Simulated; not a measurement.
# Pb on Zr(0001), hcp start, 2x2 cell: photoemission fingerprints, part 2 of 5

Wanted: core-level shifts and unfolded surface bands for Pb on Zr(0001), hcp start, 2x2 cell.

DFT, PBE, plane-wave PAW, default files, scalar-relativistic.

So far, work function, upper face (eV): step 2 (the clean face) 4.16.

**3. Relaxing the atoms**

System of this step: Zr16Pb. The cell holds 17 atoms: 1 Pb and 16 Zr. Cell: a = 6.460 Å, b = 6.460 Å, c = 24.605 Å, α = 90.0°, β = 90.0°, γ = 60.0°. It derives from Zr. How the cell was made: adsorbate; added: Pb; site: hcp; coverage 0.25 monolayer; cell: 2x2; on one face. Regions: ad, 1 atom (1 Pb); L1, 4 atoms (4 Zr); L2, 4 atoms (4 Zr); L3, 4 atoms (4 Zr); rest, 4 atoms (4 Zr). Vacuum lies along c.

Levels and vacuum steps follow bond lengths, so the atoms are relaxed first. 8 atoms are held to stand for the bulk. A dipole correction cancels the field between unlike faces.

Contents of input.yaml:

```yaml
crystal:
  lattice:
    - [6.46, 0.0, 0.0]
    - [3.23, 5.5945241084, 0.0]
    - [0.0, 0.0, 24.605]
  atoms:
    - { symbol: Pb, position: [0.334328633, 0.333333333, 0.695183906] }
    - { symbol: Zr, position: [0.0, 0.0, 0.619995936] }
    - { symbol: Zr, position: [0.5, 0.0, 0.619995936] }
    - { symbol: Zr, position: [0.0, 0.5, 0.619995936] }
    - { symbol: Zr, position: [0.5, 0.5, 0.619995936] }
    - { symbol: Zr, position: [0.833333333, 0.333333333, 0.514935989] }
    - { symbol: Zr, position: [0.333333333, 0.333333333, 0.514935989] }
    - { symbol: Zr, position: [0.833333333, 0.833333333, 0.514935989] }
    - { symbol: Zr, position: [0.333333333, 0.833333333, 0.514935989] }
    - { symbol: Zr, position: [0.0, 0.0, 0.409876041] }
    - { symbol: Zr, position: [0.5, 0.0, 0.409876041] }
    - { symbol: Zr, position: [0.0, 0.5, 0.409876041] }
    - { symbol: Zr, position: [0.5, 0.5, 0.409876041] }
    - { symbol: Zr, position: [0.833333333, 0.333333333, 0.304816094] }
    - { symbol: Zr, position: [0.333333333, 0.333333333, 0.304816094] }
    - { symbol: Zr, position: [0.833333333, 0.833333333, 0.304816094] }
    - { symbol: Zr, position: [0.333333333, 0.833333333, 0.304816094] }
kpoints:
  mp_grid: { grid: [6, 6, 1] }
scf:
  occupations: { method: fermi_dirac, width: 0.05 }
  n_extra_bands: 14
hamiltonian:
  xc: pbe
  pseudopotentials: { kind: paw }
output:
  forces: true
  write_potential: true
  volumetric_format: []
efield:
  axis: 3
  dipole_correction: true
relax:
  f_tol: 0.03
  max_steps: 45
  constraints: [{ sites: [9, 10, 11, 12, 13, 14, 15, 16] }]
```

Launch:

```bash
> dft run input.yaml --threads 8 --pin off --max-ram 20480MiB --backend cpu --events-out ev --progress --plain --runs-dir out
```

Numbers of over 12 decimals in the logs are rounded to 6 here.

The log of the run:

```text
[...]
Crystal: 17 atoms, lattice volume = 889.240 Å³
Basis set: ecut = 420 eV, 17399 PW (Γ), exchange–correlation on 90×90×360 points (8 copies of the dense FFT grid, shifted against one another)
Bands: 117, of which v1, the nominal top of the filled ones, is band 103 counted from 1 (102 counted from 0)
Symmetry: 1 space group operations
[...]
k-points: 20 of 36 (time reversal used)
[...]
SCF iter   1: F=—  HF=-78839.745527 eV  |F-HF|=—  |Δ(HF+E_count)|=         —  Δρ=4.63e-3  dr2=1.58e0  ethr=1.77e-3  p=-0.086 e·Å  D=-1.74e-2 V/Å  ΔV_dip=0.43 eV  dr2_dipole=8.23e-2  V_vac-E_F(+/−)=4.58/4.15 eV  ⟨swp⟩=9.6  Hψ=11308  notcnv=0
[...]
SCF iter   6: F=-78839.705277 eV  HF=-78839.705279 eV  |F-HF|=2.27e-6  |Δ(HF+E_count)|=   4.95e-7  Δρ=1.58e-5  dr2=5.14e-6  ethr=1.09e-8  p=-0.067 e·Å  D=-1.36e-2 V/Å  ΔV_dip=0.33 eV  dr2_dipole=2.29e-7  V_vac-E_F(+/−)=4.54/4.20 eV  ⟨swp⟩=13.8  Hψ=25850  notcnv=0
[...]
SCF 1 converged in 6 iterations: F = -78839.705277 eV  dr2 = 5.14e-6
[...]
relax step   1: F+E_penalty+E_count = -78839.70527722 eV  Δ(F+E_penalty+E_count) = +0.000e0 eV  max|allowed force component| = 5.792e0 eV/Å  Δτ_max = 0.0000 Å  (6 SCF iters, dr2 threshold 2.25e-5 eV, accepted)
[...]
SCF iter   6: F=-78840.848581 eV  HF=-78840.848585 eV  |F-HF|=3.63e-6  |Δ(HF+E_count)|=   1.24e-5  Δρ=1.58e-5  dr2=5.24e-6  ethr=4.85e-8  p=-0.057 e·Å  D=-1.17e-2 V/Å  ΔV_dip=0.29 eV  dr2_dipole=1.74e-6  V_vac-E_F(+/−)=4.49/4.20 eV  ⟨swp⟩=12.2  Hψ=24122  notcnv=0
[...]
SCF 2 converged in 6 iterations: F = -78840.848581 eV  dr2 = 5.24e-6
relax step   2: F+E_penalty+E_count = -78840.84858141 eV  Δ(F+E_penalty+E_count) = -1.143e0 eV  max|allowed force component| = 1.824e0 eV/Å  Δτ_max = 0.1950 Å  (6 SCF iters, dr2 threshold 1.00e-4 eV, accepted)
[...]
SCF iter   5: F=-78841.086281 eV  HF=-78841.086347 eV  |F-HF|=6.60e-5  |Δ(HF+E_count)|=   4.62e-6  Δρ=6.47e-5  dr2=9.73e-5  ethr=4.85e-8  p=-0.049 e·Å  D=-1.01e-2 V/Å  ΔV_dip=0.25 eV  dr2_dipole=1.69e-5  V_vac-E_F(+/−)=4.44/4.19 eV  ⟨swp⟩=12.8  Hψ=26633  notcnv=0
[...]
SCF 3 converged in 5 iterations: F = -78841.086281 eV  dr2 = 9.73e-5
  Residual-converged pass: ⟨swp⟩=1.0  Hψ=2420  notcnv=0  max |occ|·‖R‖ = 7.1e-9 eV (tolerance 1.0e-8 eV)  dr2=9.73e-5  dr2_onsite=4.23e-7  max |Δocc| = 1.0e-10
relax step   3: F+E_penalty+E_count = -78841.08628069 eV  Δ(F+E_penalty+E_count) = -2.377e-1 eV  max|allowed force component| = 1.164e0 eV/Å  Δτ_max = 0.2000 Å  (5 SCF iters, dr2 threshold 1.00e-4 eV, accepted)
[...]
relax step   4: F+E_penalty+E_count = -78841.18584916 eV  Δ(F+E_penalty+E_count) = -9.957e-2 eV  max|allowed force component| = 5.508e-1 eV/Å  Δτ_max = 0.1996 Å  (6 SCF iters, dr2 threshold 1.00e-4 eV, accepted)
[...]
relax step   5: F+E_penalty+E_count = -78841.23274841 eV  Δ(F+E_penalty+E_count) = -4.690e-2 eV  max|allowed force component| = 5.092e-2 eV/Å  Δτ_max = 0.0577 Å  (5 SCF iters, dr2 threshold 6.80e-5 eV, accepted)
[...]
relax step   6: F+E_penalty+E_count = -78841.23278483 eV  Δ(F+E_penalty+E_count) = -3.642e-5 eV  max|allowed force component| = 5.199e-2 eV/Å  Δτ_max = 0.0000 Å  (4 SCF iters, accepted)
SCF iter   1: F=—  HF=-78841.235376 eV  |F-HF|=—  |Δ(HF+E_count)|=         —  Δρ=4.35e-4  dr2=3.01e-2  ethr=4.27e-5  p=-0.033 e·Å  D=-6.66e-3 V/Å  ΔV_dip=0.16 eV  dr2_dipole=8.61e-3  V_vac-E_F(+/−)=4.35/4.19 eV  ⟨swp⟩=2.0  Hψ=3811  notcnv=0
[...]
SCF iter   6: F=-78841.233809 eV  HF=-78841.233809 eV  |F-HF|=3.52e-8  |Δ(HF+E_count)|=   3.84e-8  Δρ=1.45e-6  dr2=6.27e-8  ethr=4.85e-11  p=-0.033 e·Å  D=-6.77e-3 V/Å  ΔV_dip=0.17 eV  dr2_dipole=9.18e-10  V_vac-E_F(+/−)=4.35/4.19 eV  ⟨swp⟩=11.5  Hψ=19251  notcnv=0
[...]
SCF 7 converged in 6 iterations: F = -78841.233809 eV  dr2 = 6.27e-8
relax step   7: F+E_penalty+E_count = -78841.23380910 eV  Δ(F+E_penalty+E_count) = -1.024e-3 eV  max|allowed force component| = 9.941e-3 eV/Å  Δτ_max = 0.0093 Å  (6 SCF iters, accepted)
NSCF: frozen V_eff on 20 k-points
[...]
SCF converged after 6 iterations
Free energy (F): -78841.233809 eV
[...]
Internal energy: -78841.052330 eV  (E = F + TS)
E sigma→0 (E₀):  -78841.143070 eV
Entropy (-TS):   -0.181479 eV (-10.675 meV/atom)
Fermi energy:    3.982979 eV
Dipole field:    D = -0.006789 V/Å  (p = -0.033364 e·Å, saw-weighted, corrected)
Work function:   Φ+ = 4.3537 eV   Φ− = 4.1865 eV
[...]
--- Forces (eV/Å), atoms counted from 1 ---
  atom   1  Pb    -0.00010875    -0.00001100    -0.00142785
  atom   2  Zr    -0.00003741    -0.00000686    -0.00994149
  atom   3  Zr    -0.00005481     0.00275163     0.00118604
  atom   4  Zr     0.00249555    -0.00146451     0.00136361
  atom   5  Zr    -0.00227573    -0.00127464     0.00100137
  atom   6  Zr    -0.00007749    -0.00420079     0.00180247
  atom   7  Zr    -0.00021509     0.00001780     0.00339920
  atom   8  Zr     0.00370447     0.00218410     0.00164890
  atom   9  Zr    -0.00355234     0.00200711     0.00193874
  atom  10  Zr    -0.00004236     0.00000110    -0.18552136
  atom  11  Zr     0.00001538    -0.10106179    -0.59982925
  atom  12  Zr    -0.08745833     0.05050664    -0.59980643
  atom  13  Zr     0.08756549     0.05055064    -0.59987456
  atom  14  Zr     0.00001200     0.00769417     0.50198749
  atom  15  Zr     0.00000037     0.00000274     0.47806997
  atom  16  Zr    -0.00664817    -0.00384718     0.50200486
  atom  17  Zr     0.00667595    -0.00384938     0.50197609
  max |Σ_I F_I| component: 2.22e-5 eV/Å
--- Band table (eV; the first three rows and the last of 20) ---
  k-point 0: bands = [... 99 lower, 4.2356, 4.3424, 4.3424, 4.4967, 4.5615, 4.7509, 4.7650, 4.7650, ... 10 higher]
  k-point 1: bands = [... 99 lower, 4.1188, 4.2541, 4.2733, 4.2977, 4.3686, 4.4585, 4.5675, 4.6326, ... 10 higher]
  k-point 2: bands = [... 99 lower, 3.7915, 3.8862, 3.9592, 3.9674, 4.0615, 4.1452, 4.1946, 4.3085, ... 10 higher]
  k-point 19: bands = [... 99 lower, 3.5284, 3.6329, 3.6755, 3.7462, 3.8362, 3.8987, 3.9911, 4.1074, ... 10 higher]
--- Relaxed structure (7 steps of the walk, 7 accepted, 0 SCFs on fresh bases) ---
  F+E_penalty+E_count = -78841.23380910 eV   max|allowed force component| = 9.941e-3 eV/Å
  atoms:
    - { symbol: Pb, position: [0.333349, 0.333338, 0.718306] }
    - { symbol: Zr, position: [6.444529968322361e-6, 1.0824849789978473e-6, 0.624966] }
    - { symbol: Zr, position: [0.494385, 0.011242, 0.616915] }
    - { symbol: Zr, position: [0.011247, 0.494379, 0.616914] }
    - { symbol: Zr, position: [0.494385, 0.494379, 0.616915] }
    - { symbol: Zr, position: [0.836311, 0.327401, 0.519003] }
    - { symbol: Zr, position: [0.333348, 0.333332, 0.513202] }
    - { symbol: Zr, position: [0.836308, 0.836297, 0.519004] }
    - { symbol: Zr, position: [0.327406, 0.836303, 0.519002] }
    - { symbol: Zr, position: [0.0, 0.0, 0.409876041] }
    - { symbol: Zr, position: [0.5, 0.0, 0.409876041] }
    - { symbol: Zr, position: [0.0, 0.5, 0.409876041] }
    - { symbol: Zr, position: [0.5, 0.5, 0.409876041] }
    - { symbol: Zr, position: [0.833333, 0.333333333, 0.304816094] }
    - { symbol: Zr, position: [0.333333, 0.333333333, 0.304816094] }
    - { symbol: Zr, position: [0.833333, 0.833333333, 0.304816094] }
    - { symbol: Zr, position: [0.333333, 0.833333333, 0.304816094] }
```

The job ended after 3.3 min (8 threads of Arm Neoverse V2, shared host; peak memory 4.4 GiB).

Step by step:

```
step  energy less that of the first step (eV)  largest force component (eV/Å)
   1                                   0.0000                          5.7923
   2                                  -1.1433                          1.8236
   3                                  -1.3810                          1.1635
   4                                  -1.4806                          0.5507
   5                                  -1.5275                          0.0509
   6                                  -1.5275                          0.0520
   7                                  -1.5285                          0.0099
```

The atoms that moved most (Å):

```
atom      dx      dy      dz  length
 Pb1  -0.006   0.000   0.569   0.569
 Zr2   0.000   0.000   0.122   0.122
 Zr8   0.029   0.017   0.100   0.105
 Zr6   0.000  -0.033   0.100   0.105
 Zr9  -0.029   0.017   0.100   0.105
 Zr4   0.054  -0.031  -0.076   0.099
 Zr3   0.000   0.063  -0.076   0.099
 Zr5  -0.054  -0.031  -0.076   0.098
```

The relaxed structure:

```cif
data_structure
_symmetry_space_group_name_H-M 'P 1'
_symmetry_Int_Tables_number 1
_cell_length_a 6.4600
_cell_length_b 6.4600
_cell_length_c 24.6050
_cell_angle_alpha 90.000
_cell_angle_beta 90.000
_cell_angle_gamma 60.000
_cell_volume 889.24
loop_
_atom_site_label
_atom_site_type_symbol
_atom_site_fract_x
_atom_site_fract_y
_atom_site_fract_z
_atom_site_occupancy
Pb1 Pb 0.33335 0.33334 0.71831 1
Zr2 Zr 0.00001 0.00000 0.62497 1
Zr3 Zr 0.49438 0.01124 0.61691 1
Zr4 Zr 0.01125 0.49438 0.61691 1
Zr5 Zr 0.49438 0.49438 0.61691 1
Zr6 Zr 0.83631 0.32740 0.51900 1
Zr7 Zr 0.33335 0.33333 0.51320 1
Zr8 Zr 0.83631 0.83630 0.51900 1
Zr9 Zr 0.32741 0.83630 0.51900 1
Zr10 Zr 0.00000 0.00000 0.40988 1
Zr11 Zr 0.50000 0.00000 0.40988 1
Zr12 Zr 0.00000 0.50000 0.40988 1
Zr13 Zr 0.50000 0.50000 0.40988 1
Zr14 Zr 0.83333 0.33333 0.30482 1
Zr15 Zr 0.33333 0.33333 0.30482 1
Zr16 Zr 0.83333 0.83333 0.30482 1
Zr17 Zr 0.33333 0.83333 0.30482 1
```

This step gave:

```
free energy               : -78841.2338 eV
energy at zero smearing   : -78841.1431 eV
smearing term TS          : 0.1815 eV
Fermi energy              : 3.983 eV
symmetry operations       : 1
work function, upper face : 4.354 eV
work function, lower face : 4.186 eV
```

The relaxation ends 90 meV an atom lower, with a largest force component of 0.0099 eV/Å on the free atoms. For the work function, upper face, step 2 gave 4.16 eV; this run, with 17 atoms, gives 4.35 eV (+5 %).

**4. Layer-resolved bands, DOS and potential**

This is the main run. States are solved along the surface zone's path and weighed by where they lie along the normal, since photoemission sees the top layers. The cell holds 4 small cells, so the bands are unfolded.

Contents of input.yaml:

```yaml
crystal:
  lattice:
    - [6.46, 0.0, 0.0]
    - [3.23, 5.5945241084, 0.0]
    - [0.0, 0.0, 24.605]
  atoms:
    - { symbol: Pb, position: [0.3333489986, 0.3333378991, 0.7183057088] }
    - { symbol: Zr, position: [6.4445e-06, 1.0825e-06, 0.6249658171] }
    - { symbol: Zr, position: [0.4943846191, 0.0112422849, 0.6169148345] }
    - { symbol: Zr, position: [0.0112467834, 0.4943794528, 0.6169142281] }
    - { symbol: Zr, position: [0.4943847235, 0.4943789019, 0.616914616] }
    - { symbol: Zr, position: [0.8363108383, 0.3274008938, 0.5190026633] }
    - { symbol: Zr, position: [0.3333481685, 0.3333323326, 0.5132016081] }
    - { symbol: Zr, position: [0.8363082523, 0.8362971945, 0.5190039482] }
    - { symbol: Zr, position: [0.3274060586, 0.8363027207, 0.5190020362] }
    - { symbol: Zr, position: [0.0, 0.0, 0.409876041] }
    - { symbol: Zr, position: [0.5, 0.0, 0.409876041] }
    - { symbol: Zr, position: [0.0, 0.5, 0.409876041] }
    - { symbol: Zr, position: [0.5, 0.5, 0.409876041] }
    - { symbol: Zr, position: [0.833333333, 0.333333333, 0.304816094] }
    - { symbol: Zr, position: [0.333333333, 0.333333333, 0.304816094] }
    - { symbol: Zr, position: [0.833333333, 0.833333333, 0.304816094] }
    - { symbol: Zr, position: [0.333333333, 0.833333333, 0.304816094] }
kpoints:
  mp_grid: { grid: [6, 6, 1] }
scf:
  occupations: { method: fermi_dirac, width: 0.05 }
  n_extra_bands: 26
hamiltonian:
  xc: pbe
  pseudopotentials: { kind: paw }
output:
  forces: true
  write_potential: true
  volumetric_format: []
  dos:
    projected:
      site_lists:
        adsorbate: [0]
        layer_1: [1, 2, 3, 4]
        layer_2: [5, 6, 7, 8]
        layer_3: [9, 10, 11, 12]
        other_layers: [13, 14, 15, 16]
    de: 0.05
    e_range: [-30, 12]
    method: { smearing: { sigma: 0.15, scheme: gaussian } }
  eigenstates:
    kpoints:
      - [0.33333333, -0.33333333, 0.0]
      - [0.25, -0.375, 0.0]
      - [0.16666667, -0.41666667, 0.0]
      - [0.08333333, -0.45833333, 0.0]
      - [0.0, 0.5, 0.0]
      - [-0.08333333, 0.45833333, 0.0]
      # [... 29 more points ...]
      - [0.25, 0.5, 0.0]
      - [0.29166667, -0.41666667, 0.0]
    e_range: [-8.0, 4.0]
    unfold:
      supercell_matrix: [[2, 0, 0], [0, 2, 0], [0, 0, 1]]
      layers:
        axis: 3
        edges: [0.142248, 0.43341, 0.43351, 0.567858, 0.567958, 0.880872]
efield:
  axis: 3
  dipole_correction: true
```

The log of the run:

```text
Warning: the atoms were moved onto the symmetric positions of the space group found under crystal.symmetry.tolerance 1.0e-5 (fractional; no operation is sought that the atoms, as they stand in a round, miss by more than twice it, and no atom is moved by as much as it), and the run uses the moved positions. Before a round's move an operation carried an atom to 7.49e-5 Å from where it should land, the largest such dist [...]
Warning: at least one further symmetry operation maps every atom of the structure, as the run holds it, onto an atom to within 2.29e-5 (fractional), and is not used: no operation is sought that the atoms, as the run holds them, miss by more than 2.00e-5, twice crystal.symmetry.tolerance (1.0e-5). The run uses 2 unitary operations. The run imposes no operation that its atoms and lattice do not hold. Figures that only  [...]
[...]
Crystal: 17 atoms, lattice volume = 889.240 Å³
Basis set: ecut = 420 eV, 17399 PW (Γ), exchange–correlation on 90×90×360 points (8 copies of the dense FFT grid, shifted against one another)
Bands: 129, of which v1, the nominal top of the filled ones, is band 103 counted from 1 (102 counted from 0)
Symmetry: 2 space group operations
[...]
k-points: 13 of 36 (time reversal used)
[...]
SCF iter   1: F=—  HF=-78841.307468 eV  |F-HF|=—  |Δ(HF+E_count)|=         —  Δρ=5.23e-3  dr2=2.84e0  ethr=1.77e-3  p=-0.073 e·Å  D=-1.48e-2 V/Å  ΔV_dip=0.36 eV  dr2_dipole=5.29e-2  V_vac-E_F(+/−)=4.52/4.16 eV  ⟨swp⟩=9.1  Hψ=7734  notcnv=0  defer=2
[...]
SCF iter   8: F=-78841.233808 eV  HF=-78841.233808 eV  |F-HF|=1.67e-8  |Δ(HF+E_count)|=   2.12e-7  Δρ=1.48e-6  dr2=6.21e-8  ethr=4.85e-11  p=-0.033 e·Å  D=-6.80e-3 V/Å  ΔV_dip=0.17 eV  dr2_dipole=3.47e-10  V_vac-E_F(+/−)=4.35/4.19 eV  ⟨swp⟩=14.6  Hψ=14026  notcnv=0
[...]
SCF 1 converged in 8 iterations: F = -78841.233808 eV  dr2 = 6.21e-8
[...]
efield: sawtooth ramp at fractional position 0.9616 (kept from the solve that this one continues, or follows in the run), width 0.1000; the density the first Hamiltonian is built on has a dipole p = -0.033 e·Å; the dipole correction subtracts the counter field D = -6.80e-3 V/Å, which shifts the + side's vacuum level by +0.17 eV against the − side's; the planar-averaged density in the ramp window peaks in size at 2.7e-5 e/Å³
[...]
SCF converged after 8 iterations
Free energy (F): -78841.233808 eV
[...]
Internal energy: -78841.052329 eV  (E = F + TS)
E sigma→0 (E₀):  -78841.143069 eV
Entropy (-TS):   -0.181479 eV (-10.675 meV/atom)
Fermi energy:    3.981134 eV
Dipole field:    D = -0.006810 V/Å  (p = -0.033466 e·Å, saw-weighted, corrected)
Work function:   Φ+ = 4.3539 eV   Φ− = 4.1860 eV
[...]
--- Forces (eV/Å), atoms counted from 1 ---
  atom   1  Pb    -0.00008567    -0.00004946    -0.00141157
  atom   2  Zr    -0.00003155    -0.00001822    -0.00988800
  atom   3  Zr    -0.00003690     0.00280790     0.00131504
  atom   4  Zr     0.00241327    -0.00143591     0.00131504
  atom   5  Zr    -0.00224612    -0.00129680     0.00104211
  atom   6  Zr    -0.00005792    -0.00413877     0.00177274
  atom   7  Zr    -0.00015351    -0.00008863     0.00328605
  atom   8  Zr     0.00372285     0.00214939     0.00155042
  atom   9  Zr    -0.00361324     0.00201923     0.00177274
  atom  10  Zr    -0.00003167    -0.00001828    -0.18545823
  atom  11  Zr     0.00001352    -0.10100365    -0.59973515
  atom  12  Zr    -0.08746497     0.05051353    -0.59973515
  atom  13  Zr     0.08754177     0.05054226    -0.59979121
  atom  14  Zr     0.00001097     0.00765473     0.50198489
  atom  15  Zr    -0.00000139    -0.00000080     0.47808912
  atom  16  Zr    -0.00661405    -0.00381863     0.50200828
  atom  17  Zr     0.00663468    -0.00381787     0.50198489
  max |Σ_I F_I| component: 1.02e-4 eV/Å
--- Band table (eV; the first three rows and the last of 13) ---
  k-point 0: bands = [... 99 lower, 4.2338, 4.3406, 4.3406, 4.4949, 4.5597, 4.7490, 4.7631, 4.7631, ... 22 higher]
  k-point 1: bands = [... 99 lower, 4.1169, 4.2522, 4.2715, 4.2958, 4.3667, 4.4567, 4.5657, 4.6308, ... 22 higher]
  k-point 2: bands = [... 99 lower, 3.7896, 3.8844, 3.9573, 3.9655, 4.0597, 4.1434, 4.1927, 4.3067, ... 22 higher]
  k-point 12: bands = [... 99 lower, 3.5266, 3.6311, 3.6737, 3.7443, 3.8344, 3.8969, 3.9893, 4.1056, ... 22 higher]
```

Elapsed: 2.2 min, on 8 threads; peak memory 6.7 GiB.

In the SCF lines HF is the Harris–Foulkes energy and dr2 the Hartree energy of the density residual, in eV; the loop may stop once dr2 is under the threshold and the program's other checks hold. Hψ counts applications of the Hamiltonian.

Numbers from this step:

| Quantity | Value |
| --- | --- |
| Fermi energy | 3.981 eV |
| symmetry operations | 2 |
| share of occupied states in no projected shell | 0.0067 of the occupied states in the window |
| DOS at the Fermi level | 22.68 states/eV/cell |

A(k,E), total over k along the path and E. Zero: Fermi level.

Ten even steps from '0' (0.0 eV⁻¹) to '9' (13.8 eV⁻¹), each cell a mean:
```
000122113554444542211333331000
000232122358996432224322222100
122211222344344321221111122321
753222123321112332221100012246
112211233211111122111111111221
333344332100000012221111112233
543333210000000001222211111245
233111110000000000001111112322
011321111000000001122111122210
000011001100000111002233331000
000001110111111100112111100000
000000100011111001010000000000
000000010100000110000000000000
000000001011111000000000000000
000000000100000100000000000000
000000000011111000000000000000
000000000000000000000000000000
000000000000000000000000000000
000000000000000000000000000000
000000000000000000000000000000
000000000000000000000000000000
000000000000000000000000000000
```
Columns: k along the path (Å⁻¹) from 0 to 3.07; rows upwards: E (eV) from -7.7 to 1.50.

(Continued in part 3 of 5.)

[Logs are printed without paths, hosts, clocks, repeated set-up lines and the standing remarks that a program may print on its own settings, such as how far it seeks lower states.]

[Hosts, paths, dates, database ids (printed as entryN), source tags and the programs' standing remarks are cut or masked in the printed files.]

[Maps of the electrostatic potential energy from the program leave out the sawtooth potential of an applied field or a dipole correction, so their vacuum need not be flat; work functions include it.]
